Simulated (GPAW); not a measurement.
Records of electronic-structure calculations.

```
A Rh chain with a Cl atom on top of one atom: converging a transmission
1.0
     9.00000    0.00000    0.00000
     0.00000    9.00000    0.00000
     0.00000    0.00000   34.50000
Rh Cl
15 1
Direct
  0.50000 0.50000 0.03333
  0.50000 0.50000 0.10000
  0.50000 0.50000 0.16667
  0.50000 0.50000 0.23333
  0.50000 0.50000 0.30000
  0.50000 0.50000 0.36667
  0.50000 0.50000 0.43333
  0.50000 0.50000 0.50000
  0.50000 0.50000 0.56667
  0.50000 0.50000 0.63333
  0.50000 0.50000 0.70000
  0.50000 0.50000 0.76667
  0.50000 0.50000 0.83333
  0.50000 0.50000 0.90000
  0.50000 0.50000 0.96667
  0.71564 0.50000 0.50000
# method: GPAW LCAO, PAW setups; Landauer transmission from Green's functions with principal layers (ASE), zero bias (and 1 further level or step)
# program: GPAW 26.7.0
# settings of one run: DZP basis, PBE, grid spacing 0.2 Å, smearing width 0.1 eV, energies (-3, 3, 0.075) eV, broadening 0.0001 eV, 1×1×3 SCF mesh, 10 k-points along the leads, period 11.5 Å, temperature 300 K, bias (0.1, 0.2, 0.5, 1, 1.5, 2) V
# cost: 17 runs, 1.7 h in all on 2 threads of Intel Xeon Platinum 8259CL at 2.50GHz (Skylake/Cascade Lake), shared host (the runs of this entry)
# notes: This run has no spin polarisation, although Rh can carry a moment. The geometry was built from estimated bond lengths and not relaxed, so the numbers describe this model structure. The run had no spin polarisation, so a magnetic state, which chains and small molecules with open shells often have, wasn’t tested. The currents use the zero-bias T(E) throughout, which holds only while the bias is small against the distance to the nearest feature. Within about eight thermal energies of the Fermi level ln T(E) bends sharply from one computed energy to the next, or the lead’s channel count changes, so the thermal averages, above all the thermopower, rest on an interpolation that may be rough.
# conductance at the base settings: 3.16 G₀
# range over the width of the vacuum box (5 to 13 Å): 3.15 to 3.16 G₀
# range over the energy step (0.0125 to 0.2 eV): 3.10 to 3.16 G₀
# range over the k-points along the junction cell (1 to 6): 3.16 to 3.22 G₀
# range over the density threshold (1.0e-6 to 0.1): 2.69 to 3.17 G₀
```

[Logs are printed without paths, hosts, clocks, repeated set-up lines and the standing remarks that a program may print on its own settings, such as how far it seeks lower states.]

[Hosts, paths, dates, database ids (printed as entryN), source tags and the programs' standing remarks are cut or masked in the printed files.]
